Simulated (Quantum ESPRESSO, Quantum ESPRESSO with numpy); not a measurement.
# AlGa3N4 (alloy, x = 0.75, one random ordering in a cell of 16 atoms, cell built by hand): Seebeck coefficient, 600 K against p-type doping, fitted and tested on a withheld row

The structure was built from a prototype and need not be the compound's stable phase.

System: AlGa3N4 (alloy, x = 0.75, one random ordering in a cell of 16 atoms, cell built by hand), 3 Ga, 1 Al and 4 N in the cell, space group Amm2. Cell as run: a = 3.160, b = 5.469, c = 5.469 Å, angles 70.6, 90.0, 90.0°, 8 atoms.

Method: DFT PBEsol, scalar-relativistic, plane waves, GBRV ultrasoft pseudopotentials (Quantum ESPRESSO 7.5). Settings shared by all rows: cutoff 45 Ry. At 300 K and 1e18 cm⁻³ the holes give a Lorenz number of 2.47e-8 V²/K², against 1.86e-8 for one parabolic band: non-parabolic or further bands raise it, and so does an edge that the interpolation resolves poorly, so the value is rough. Semilocal functionals usually give gaps that are too small, and light masses that are too light along with them. Spin–orbit coupling is left out, which can shift and split bands of the heavier elements.

Mean of the diagonal.

The table, with one value held back:

```csv
p-type doping (cm⁻³),"Seebeck coefficient, 600 K (μV/K)"
1.000e17,944.9
1.000e18,746.5
3.000e18,?
1.000e19,548.3
3.000e19,454.2
1.000e20,352.3
3.000e20,261.8
1.000e21,167.7
```

What Seebeck coefficient, 600 K should the row at p-type doping = 3.000e18 cm⁻³ hold? Fit a suitable law to the other rows.

**Law.** For a non-degenerate semiconductor the Seebeck coefficient moves by (k/e) ln 10 = 198 μV/K for each decade of carriers, a straight line in log10 n. Only rows with |S| over 200 μV/K (a picked bound, near the onset of degeneracy) and past any maximum of |S| are used. In symbols, S = c0 + c1 log10 n, with Seebeck coefficient, 600 K in μV/K.

**Fit.** Least squares on 6 rows: the means are 18.9923 for log10 n and 551.333 for the value; the sums about the means are Sxx = 8.40871 and Sxy = -1655.31. So c1 = Sxy/Sxx = -196.856 and c0 = 551.333 − c1 × 18.9923 = 4290.09.

```
p-type doping (cm⁻³)  log10 n  computed     fit  computed − fit
            1.000e17       17     944.9  943.54            1.36
            1.000e18       18     746.5  746.68           -0.18
            1.000e19       19     548.3  549.83           -1.53
            3.000e19   19.477     454.2  455.93           -1.73
            1.000e20       20     352.3  352.97           -0.67
            3.000e20   20.477     261.8  259.07            2.73
```

The slope is -197 μV/K a decade, 99 % of the non-degenerate 198.

**Prediction.** At p-type doping = 3.000e18 cm⁻³, log10 n = 18.477, so the law predicts 652.78 μV/K. The computed value is 651.9 μV/K, 0.88 below the prediction (0.1 % of it). The row lies between fitted rows, so this is an interpolation. The miss is smaller than the rms residual of the fit, 1.59.

Wall times in the study that this comes from, which may hold more runs than are used here (Quantum ESPRESSO's pw.x, PBEsol, AlGa3N4, 8 atoms, cutoff 45 Ry), all on 4 MPI ranks of Arm Neoverse V2, shared host:

| run | k-mesh | dense mesh | runs | wall time |
| --- | --- | --- | --- | --- |
| SCF | 6×4×4 | – | 1 | 23 s |
| cell relaxation | 8×6×6 | – | 1 | 9.1 min |
| SCF | 8×6×6 | – | 1 | 69 s |
| states at fixed density | 14×8×8 | 14×8×8 | 1 | 98 s |
| bands at fixed density | – | – | 2 | 53 to 87 s each |

Each time is that of one step. Some steps read the files of earlier runs, which need not all be listed here.

[Launcher and loader lines and one remark on files are left out of these logs.]

[Logs are printed without paths, hosts, clocks, repeated set-up lines and the standing remarks that a program may print on its own settings, such as how far it seeks lower states.]

[Hosts, paths, dates, database ids (printed as entryN), source tags and the programs' standing remarks are cut or masked in the printed files.]
